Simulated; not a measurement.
## (NaCl)2(LiBr)1 [001] superlattice, started as rocksalt type: phonon inputs changed

Which inputs matter for the phonons of (NaCl)2(LiBr)1 [001] superlattice, started as rocksalt type, and which break the run?

Calculated with an electronic-structure code; DFT PBEsol, scalar-relativistic, plane waves, PAW.

The structure was built from a prototype and need not be the compound's stable phase.

## 1. The starting structure

Symmetry: I4/mmm, No. 139, tetragonal system. The conventional cell has a = 3.915 Å, b = 3.915 Å, c = 16.707 Å, α = 90.00°, β = 90.00°, γ = 90.00°. Nearest to Br lie 4 Li at 2.77 Å and 2 Na at 2.85 Å. Cl has 1 Li at 2.71 Å and 5 Na at 2.77 to 2.80 Å nearest. Li has 2 Cl at 2.71 Å and 4 Br at 2.77 Å nearest. Nearest to Na lie 5 Cl at 2.77 to 2.80 Å and 1 Br at 2.85 Å. Farther neighbours and most contacts between anions are not listed.

## 2. Modes at Γ

The cell comes from relaxations at this level that are not shown. The zone centre is the only wavevector solved here; it holds the modes that light can see, as far as symmetry allows. The response to a homogeneous field gives the Born charges and the dielectric tensor, and its change with displacement the Raman tensors.

The input, input.yaml:

```yaml
crystal:
  lattice:
    - [2.7682598168, 2.7682598168, 0.0]
    - [-2.7682598168, 2.7682598168, 0.0]
    - [2.7682598168, 0.0, 8.353465944]
  atoms:
    - { symbol: Br, position: [0.1666666667, 0.8333333333, 0.6666666667] }
    - { symbol: Cl, position: [0.5045115803, 0.4954884197, -0.0090231606] }
    - { symbol: Cl, position: [0.8288217531, 0.1711782469, 0.3423564939] }
    - { symbol: Li, position: [0.6666666667, 0.3333333333, 0.6666666667] }
    - { symbol: Na, position: [-0.0037874476, 0.0037874476, 0.0075748951] }
    - { symbol: Na, position: [0.3371207809, 0.6628792191, 0.3257584382] }
kpoints:
  mp_grid: { grid: [8, 8, 8] }
hamiltonian:
  xc: pbesol
scf:
  occupations: { method: fixed }
output:
  eigenvalues: true
phonons:
  method: dfpt
  dielectric: true
  rigid_motions: translations
  raman: true
```

The run is started by

```console
$ dft run input.yaml --threads 4 --pin off --max-ram 14336MiB --backend cpu --events-out ev --progress --plain --runs-dir out
```

Numbers of over 12 decimals in the logs are rounded to 6 here.

Output:

```text
Warning: crystal.symmetry: narrowed to the stabiliser of the run's FFT grids — unitary ops 16 → 4. A phonons.method: dfpt run fills in the rows of the dynamical matrix that it does not solve by its symmetry operations, which is exact only for operations that map its FFT grids onto themselves: filled in by any other, the frequencies could depend on the order in which like atoms are typed, or, by more than the grids' own error, on where the crystal sits among the grids' points. Excluded: 12 operations. The run can therefore solve more perturbations, solve them on more k-points, or both, and cost more. [rest of the remark cut]
Engine: dft, aarch64-unknown-linux-gnu
Pseudopotentials: kind: paw
Pseudopotential: Br, paw, valence charge 7, recommended cutoff 420 eV (normal), Br.paw
Pseudopotential: Cl, paw, valence charge 7, recommended cutoff 420 eV (normal), Cl.paw
Pseudopotential: Li, paw, valence charge 3, recommended cutoff 420 eV (normal), Li.paw
Pseudopotential: Na, paw, valence charge 9, recommended cutoff 420 eV (normal), Na.paw
Functional definition: PBEsol
  exchange = pbesol_x
  correlation = pbesol_c
Crystal: 6 atoms, lattice volume = 128.030 Å³
Basis set: ecut = 420 eV, 2543 PW (Γ), exchange–correlation on 54×54×120 points (8 copies of the dense FFT grid, shifted against one another)
Bands: 27, of which v1, the nominal top of the filled ones, is band 21 counted from 1 (20 counted from 0)
Symmetry: 16 space group operations
k-points: 260 of 512 (irreducible under 1 space group operation, time reversal used)
Non-local potential: Br, projectors of the file, l = 0: 2, l = 1: 2, l = 2: 2
Non-local potential: Cl, projectors of the file, l = 0: 2, l = 1: 2, l = 2: 2
Non-local potential: Li, projectors of the file, l = 0: 3, l = 1: 2, l = 2: 1
Non-local potential: Na, projectors of the file, l = 0: 3, l = 1: 2, l = 2: 1
PAW form: soft (Blöchl's): semilocal exchange-correlation on the pseudo side does not see the compensation charge
PAW frozen core: Br, regenerated for the run's functional, and the local potential with it (the file was generated under x = pbe(κ = 0.804, μ = 0.219515), c = pbe(β = 0.066725))
PAW frozen core: Cl, regenerated for the run's functional, and the local potential with it (the file was generated under x = pbe(κ = 0.804, μ = 0.219515), c = pbe(β = 0.066725))
PAW frozen core: Na, regenerated for the run's functional, and the local potential with it (the file was generated under x = pbe(κ = 0.804, μ = 0.219515), c = pbe(β = 0.066725))
PAW one-centre angular grid: Br, 110 points (default); XC on 64 Gauss nodes
PAW one-centre angular grid: Cl, 110 points (default); XC on 64 Gauss nodes
PAW one-centre angular grid: Li, 110 points (default); XC on 64 Gauss nodes
PAW one-centre angular grid: Na, 110 points (default); XC on 64 Gauss nodes
Initial density: superposition of atomic densities (neutral atoms: chi_scale 0, normalization atom), corrected by the library's trained network
Initial wavefunctions: pseudopotential atomic-orbital guess
Functional: x = pbesol(κ = 0.804, μ = 0.123457), c = pbesol(β = 0.046)
SCF iter   1: F=—  HF=-8023.092450 eV  |F-HF|=—  |Δ(HF+E_count)|=         —  Δρ=3.57e-3  dr2=2.33e-2  ethr=1.77e-3  ⟨swp⟩=5.4  Hψ=26279  notcnv=0  defer=987
preconditioner: auto → Resta (q_TF=auto, 2.266 Å⁻¹)  ε∞=2.8  [insulator: Δε(μ)=4.757 eV  Ē_g=12.004 eV  n_scr=22 (ndim 8)  ℏωp=16.1 eV  f_vac=0.003  ε∞_Penn≈2.8]
SCF iter   2: F=—  HF=-8023.084716 eV  |F-HF|=—  |Δ(HF+E_count)|=   7.73e-3  Δρ=1.24e-3  dr2=2.91e-3  ethr=5.55e-5  ⟨swp⟩=2.3  Hψ=12413  notcnv=0  defer=1040
SCF iter   3: F=—  HF=-8023.084124 eV  |F-HF|=—  |Δ(HF+E_count)|=   5.92e-4  Δρ=3.93e-4  dr2=2.08e-4  ethr=6.93e-6  ⟨swp⟩=2.0  Hψ=9554  notcnv=0  defer=1040
SCF iter   4: F=—  HF=-8023.084178 eV  |F-HF|=—  |Δ(HF+E_count)|=   5.39e-5  Δρ=6.42e-5  dr2=5.76e-6  ethr=4.95e-7  ⟨swp⟩=2.0  Hψ=9042  notcnv=0  defer=1040
SCF iter   5: F=—  HF=-8023.084183 eV  |F-HF|=—  |Δ(HF+E_count)|=   5.15e-6  Δρ=1.54e-5  dr2=2.09e-7  ethr=1.37e-8  ⟨swp⟩=2.0  Hψ=9279  notcnv=0  defer=588
SCF iter   6: F=—  HF=-8023.084183 eV  |F-HF|=—  |Δ(HF+E_count)|=   1.21e-7  Δρ=2.72e-6  dr2=6.68e-9  ethr=4.97e-10  ⟨swp⟩=2.2  Hψ=10097  notcnv=0  defer=401
SCF iter   7: F=—  HF=-8023.084183 eV  |F-HF|=—  |Δ(HF+E_count)|=   6.69e-9  Δρ=7.65e-7  dr2=5.95e-10  ethr=1.59e-11  ⟨swp⟩=2.0  Hψ=12018  notcnv=0  defer=401
SCF iter   8: F=-8023.084183 eV  HF=-8023.084183 eV  |F-HF|=2.55e-11  |Δ(HF+E_count)|=  4.91e-10  Δρ=2.10e-7  dr2=4.33e-11  ethr=1.00e-12  ⟨swp⟩=14.0  Hψ=48053  notcnv=0
SCF 1 converged in 8 iterations: F = -8023.084183 eV  dr2 = 4.33e-11
  greatest PAW one-centre occupation: 0.999 electrons in one spin orbital (limit 2), on the Na atom at site 5 (counted from 0), in its partial waves of l = 0
NSCF: frozen V_eff on 3 k-points
DFPT response loops at Γ: preconditioner auto → Resta (q_TF=auto, 2.266 Å⁻¹)  ε∞=3.6 (no band partly filled); β = 1.00, the filter's whole step (`scf.mixing.beta` (0.50) is not read by the response loops at its default; to damp them type it under 1.00, their step now; it binds the ground state too); Broyden in place of MSR1
── the response to a field inside a basis, on 8×8×8 k-points: an SCF that follows is theirs, and a resumed run solves both again ──
Bands: 22, of which v1, the nominal top of the filled ones, is band 21 counted from 1 (20 counted from 0)
k-points: 144 of 512 (irreducible under 4 space group operations)
Initial density: handed on by an earlier stage of this run
Initial wavefunctions: pseudopotential atomic-orbital guess (no wavefunctions were taken with the density)
Eigensolver: Dense (144 Hₖ)
SCF iter   1: F=—  HF=-8023.072613 eV  |F-HF|=—  |Δ(HF+E_count)|=         —  Δρ=1.02e-4  dr2=2.53e-6  ethr=1.00e-1
preconditioner: auto → Resta (q_TF=auto, 2.266 Å⁻¹)  ε∞=3.3  [insulator: Δε(μ)=4.973 eV  Ē_g=10.670 eV  n_scr=22 (ndim 8)  ℏωp=16.1 eV  f_vac=0.002  ε∞_Penn≈3.3]
SCF iter   2: F=—  HF=-8023.072617 eV  |F-HF|=—  |Δ(HF+E_count)|=   3.75e-6  Δρ=5.37e-5  dr2=7.50e-7  ethr=6.03e-9
SCF iter   3: F=—  HF=-8023.072618 eV  |F-HF|=—  |Δ(HF+E_count)|=   1.52e-6  Δρ=2.65e-6  dr2=6.98e-9  ethr=1.78e-9
SCF iter   4: F=—  HF=-8023.072618 eV  |F-HF|=—  |Δ(HF+E_count)|=   5.02e-9  Δρ=8.77e-7  dr2=8.25e-10  ethr=1.66e-11
SCF iter   5: F=-8023.072618 eV  HF=-8023.072618 eV  |F-HF|=2.00e-11  |Δ(HF+E_count)|=   1.12e-9  Δρ=1.10e-7  dr2=1.24e-11  ethr=1.96e-12
SCF 1 converged in 5 iterations: F = -8023.072618 eV  dr2 = 1.24e-11
[...]
Internal energy: -8023.084183 eV  (E = F + TS)
E sigma→0 (E₀):  -8023.084183 eV
Fermi energy:    1.793154 eV
--- Per-component energies (eV) ---
  E_band       = -560.678897
  E_kinetic    = 720.970270
  E_local      = -3525.984856  (includes V_loc(G=0)·N_el)
  E_nonlocal   = 327.201880
  E_hartree    = 1237.730376
  E_xc         = -562.941491
  E_vxc        = -462.353805  (∫ρ·V_xc dr)
  E_paw        = -4013.010919  (= ΣΔE_a)
  E_vpaw       = -95.973273  (= ΣTr[D̂ρ^β])
  E_aug_tail   = 0.000176  (compensation charges beyond the density's cutoff)
  E_ewald      = -2207.408142
  E_core_change = 0.358522  (= ΣΔE_core)
  E_smearing   = -0.000000  (= −TS)
  E_closure    = 0.000000  (closes the sum)
  Σ components = -8023.084183   (vs F -8023.084183, Δ=0.00e0)
--- Band table (eV; the first three rows and the last of 260) ---
  k-point 0: bands = [... 17 lower, 0.9001, 1.5872, 1.6780, 1.6780, 6.4828, 8.8031, 9.1650, 9.5538, ... 2 higher]
  k-point 1: bands = [... 17 lower, 0.9444, 1.5269, 1.6690, 1.6690, 6.5733, 8.7435, 9.0648, 9.3616, ... 2 higher]
  k-point 2: bands = [... 17 lower, 1.0110, 1.3633, 1.6459, 1.6459, 6.8285, 8.5713, 8.8056, 9.2092, ... 2 higher]
  k-point 259: bands = [... 17 lower, 0.4871, 0.4952, 0.7300, 1.0849, 8.5474, 9.0477, 9.3942, 9.6770, ... 2 higher]
--- Phonons (Γ-DFPT): 12 representative perturbations + reference, on 260 of 512 k-points (Σ response iterations 40) ---
  ASR residual: 8.849e-4 → 0.000e0 eV/Å²; symmetrization residual: 1.724e-6 eV/Å²
  The last average, over the group as it would stand without the narrowing to the FFT grids, took up to 1.633e-6 eV/Å² of the zone centre's force constants
  ASR residual per site (eV/Å²): 3.33e-4 6.87e-5 6.87e-5 2.06e-4 8.85e-4 8.85e-4
  Γ frequencies (cm⁻¹): 0.00 0.00 0.00 62.47 62.47 73.74 73.74 79.63 148.70 152.34 152.34 155.81 183.58 183.58 185.23 187.31 187.31 192.93
  ε∞ (high-frequency dielectric tensor):
        2.866147     0.000000     0.000000
        0.000000     2.866147     0.000000
        0.000000     0.000000     2.827932
  ε⁰ (static dielectric tensor: ions relaxed, cell fixed):
        9.686912    -0.000000     0.000000
       -0.000000     9.686912     0.000000
        0.000000     0.000000    20.018017
  ε⁰ − ε∞ (ionic part):
        6.820765    -0.000000     0.000000
       -0.000000     6.820765     0.000000
        0.000000     0.000000    17.190085
  softest optical mode at Γ: 62.47 cm⁻¹; the repairs (sum rule, projections) moved no ω² at Γ by more than (3.58 cm⁻¹)²
  Born effective charges Z* (e; rows j = field, columns β = displacement):
    site 0:
        -1.21984   -0.00000    0.00000
        -0.00000   -1.21984    0.00000
         0.00000    0.00000   -0.88978
    site 1:
        -1.09548    0.00000    0.00000
         0.00000   -1.09548    0.00000
         0.00000    0.00000   -1.23792
    site 2:
        -1.09548    0.00000    0.00000
         0.00000   -1.09548   -0.00000
         0.00000   -0.00000   -1.23792
    site 3:
         1.26323   -0.00000    0.00000
        -0.00000    1.26323    0.00000
         0.00000    0.00000    1.10421
    site 4:
         1.07379   -0.00000    0.00000
        -0.00000    1.07379   -0.00000
         0.00000   -0.00000    1.13071
    site 5:
         1.07379   -0.00000    0.00000
        -0.00000    1.07379    0.00000
         0.00000    0.00000    1.13071
  Z* charge neutrality: 7.671e-5 e pre-enforcement
  k-mesh period / interband length: 31.3 Å / 1.47 Å = 21.29 at k = (0.0000, -0.5000, 0.0000), direct gap 6.199 eV — 14 or more, which is no proof of convergence
  Raman tensors (in the event stream and the table raman_tensors.tsv): an entry may err by 5.3e-2 Å², one of the second-order susceptibility by 7.8e-20 pm/V (basis, points and sum rule); their sum over the sites missed zero by 5.551e-17 Å² ahead of its enforcement
  optical modes at Γ without the LO–TO term, one row a degenerate level:
      ω (cm⁻¹)  modes    IR ((D/Å)²/amu)  static Raman (Å⁴/amu)  depolarisation
         62.47      2             0.4840                 0.0000               —
         73.74      2             0.0000                 0.0418           0.750
         79.63      1             5.7959                 0.0000               —
        148.70      1             0.0000                 0.3890           0.006
        152.34      2            10.3506                 0.0000               —
        155.81      1             2.5078                 0.0000               —
        183.58      2             8.3866                 0.0000               —
        185.23      1             0.0000                 0.6632           0.005
        187.31      2             0.0000                 0.0431           0.750
        192.93      1             0.5389                 0.0000               —
  optical modes at Γ + LO–TO along q̂ = [1.0000, 0.0000, 0.0000]:
      ω (cm⁻¹)  modes    IR ((D/Å)²/amu)  static Raman (Å⁴/amu)  depolarisation
         62.47      1             0.2420                 0.0000               —
         65.68      1             0.0204                 0.0000               —
         73.74      2             0.0000                 0.0418           0.750
         79.63      1             5.7959                 0.0000               —
        148.70      1             0.0000                 0.3890           0.006
        152.34      1             5.1753                 0.0000               —
        155.81      1             2.5078                 0.0000               —
        168.90      1             0.0870                 0.0000               —
        183.58      1             4.1933                 0.0000               —
        185.23      1             0.0000                 0.6632           0.005
        187.31      2             0.0000                 0.0431           0.750
        192.93      1             0.5389                 0.0000               —
        289.53      1             9.5031                 0.0000               —
  optical modes at Γ + LO–TO along q̂ = [0.0000, 1.0000, 0.0000]:
      ω (cm⁻¹)  modes    IR ((D/Å)²/amu)  static Raman (Å⁴/amu)  depolarisation
         62.47      1             0.2420                 0.0000               —
         65.68      1             0.0204                 0.0000               —
         73.74      2             0.0000                 0.0418           0.750
         79.63      1             5.7959                 0.0000               —
        148.70      1             0.0000                 0.3890           0.006
        152.34      1             5.1753                 0.0000               —
        155.81      1             2.5078                 0.0000               —
        168.90      1             0.0870                 0.0000               —
        183.58      1             4.1933                 0.0000               —
        185.23      1             0.0000                 0.6632           0.005
        187.31      2             0.0000                 0.0431           0.750
        192.93      1             0.5389                 0.0000               —
        289.53      1             9.5031                 0.0000               —
  optical modes at Γ + LO–TO along q̂ = [0.0000, 0.0000, 1.0000]:
      ω (cm⁻¹)  modes    IR ((D/Å)²/amu)  static Raman (Å⁴/amu)  depolarisation
         62.47      2             0.4840                 0.0000               —
         73.74      2             0.0000                 0.0418           0.750
        130.49      1             0.2887                 0.0000               —
        148.70      1             0.0000                 0.3890           0.006
        152.34      2            10.3506                 0.0000               —
        183.58      2             8.3866                 0.0000               —
        185.23      1             0.0000                 0.6632           0.005
        187.31      2             0.0000                 0.0431           0.750
        187.52      1             0.1856                 0.0000               —
        260.27      1             8.3681                 0.0000               —
[key lines of the parts left out:]
SCF converged after 8 iterations
Free energy (F): -8023.084183 eV
```

Elapsed: 15 min, on 4 threads of Arm Neoverse V2, shared host; peak memory 3.7 GiB.

Numbers from this step:

- gap on the k-mesh: 4.690 eV
- volume per atom: 21.34 Å³
- sum-rule residual before enforcement: 8.85e-4 eV/Å²
- miss of the charge sum rule: 7.67e-5 e
- point group: 4/mmm
- highest optical mode at the zone centre (no LO-TO term): 192.9 cm⁻¹
- lowest optical zone-centre mode: 62.47 cm⁻¹
- mean high-frequency dielectric constant: 2.853
- largest Born charge (third of the trace): 1.210 e
- mean static dielectric constant: 13.13
- top of the zone-centre spectrum with the field: 289.5 cm⁻¹

Without the LO-TO term. Patterns of degenerate modes are one choice out of their space. Modes at Γ, with each element's share of the kinetic energy:

```
mode  frequency (cm⁻¹)  symmetry  Br %  Cl %  Li %  Na %
   1               0.0  acoustic    39    35     3    23
   2               0.0  acoustic    39    35     3    23
   3               0.0  acoustic    39    35     3    23
   4              62.5        Eu    58    21     0    21
   5              62.5        Eu    58    21     0    21
   6              73.7        Eg     0    56     0    44
   7              73.7        Eg     0    56     0    44
   8              79.6       A2u     8    42    47     2
   9             148.7       A1g     0    98     0     2
  10             152.3        Eu     3     0    96     1
  11             152.3        Eu     3     0    96     1
  12             155.8       A2u    52     8    22    18
  13             183.6        Eu     0    44     0    55
  14             183.6        Eu     0    44     0    55
  15             185.2       A1g     0     2     0    98
  16             187.3        Eg     0    44     0    56
  17             187.3        Eg     0    44     0    56
  18             192.9       A2u     0    15    27    57
```

Displacements in mode 5 (62.5 cm⁻¹), the largest set to 1:
```
Br1  1.00  0.00  0.00
Cl2 -0.64  0.00  0.00
Cl3 -0.64  0.00  0.00
Li4  0.26  0.00  0.00
Na5 -0.80  0.00  0.00
Na6 -0.80  0.00  0.00
```

Displacements in mode 12 (155.8 cm⁻¹), the largest set to 1:
```
Br1  0.00  0.00  0.45
Cl2  0.00  0.00 -0.18
Cl3  0.00  0.00 -0.18
Li4  0.00  0.00 -1.00
Na5  0.00  0.00 -0.35
Na6  0.00  0.00 -0.35
```

Before it was imposed, the acoustic sum rule was missed by 8.8e-4 eV/Å² and the charge sum rule by 7.7e-5 e. Small misses are needed for a sound result but don't prove that mesh and cutoff are converged. The lowest optical mode is real, 62.5 cm⁻¹.

## 3. Test: Raman on, field off

The change under test: Raman on, field off. Against the base run the input also has a cap on SCF iterations.

Changes to input.yaml since step 2:

```diff
@@ -18,2 +18,3 @@
   occupations: { method: fixed }
+  max_iter: 90
 output:
@@ -22,4 +23,3 @@
   method: dfpt
-  dielectric: true
-  rigid_motions: translations
+  dielectric: false
   raman: true
```

Output:

```text
Error: invalid value for `phonons.raman`: set without dielectric: true under method: dfpt — Raman tensors are formed of the response to a field; remove raman, or set dielectric: true
```

Elapsed: 0.51 s, on 4 threads; peak memory 0.031 GiB.

The input was rejected at the start.

The program's message: “Error: invalid value for `phonons.raman`: set without dielectric: true under method: dfpt — Raman tensors are formed of the response to a field; remove raman, or set dielectric: true”

The fault put into the input: Raman tensors without the field response.

(Part 1 of 2 ends here.)

[Logs are printed without paths, hosts, clocks, repeated set-up lines and the standing remarks that a program may print on its own settings, such as how far it seeks lower states.]

[Hosts, paths, dates, database ids (printed as entryN), source tags and the programs' standing remarks are cut or masked in the printed files.]
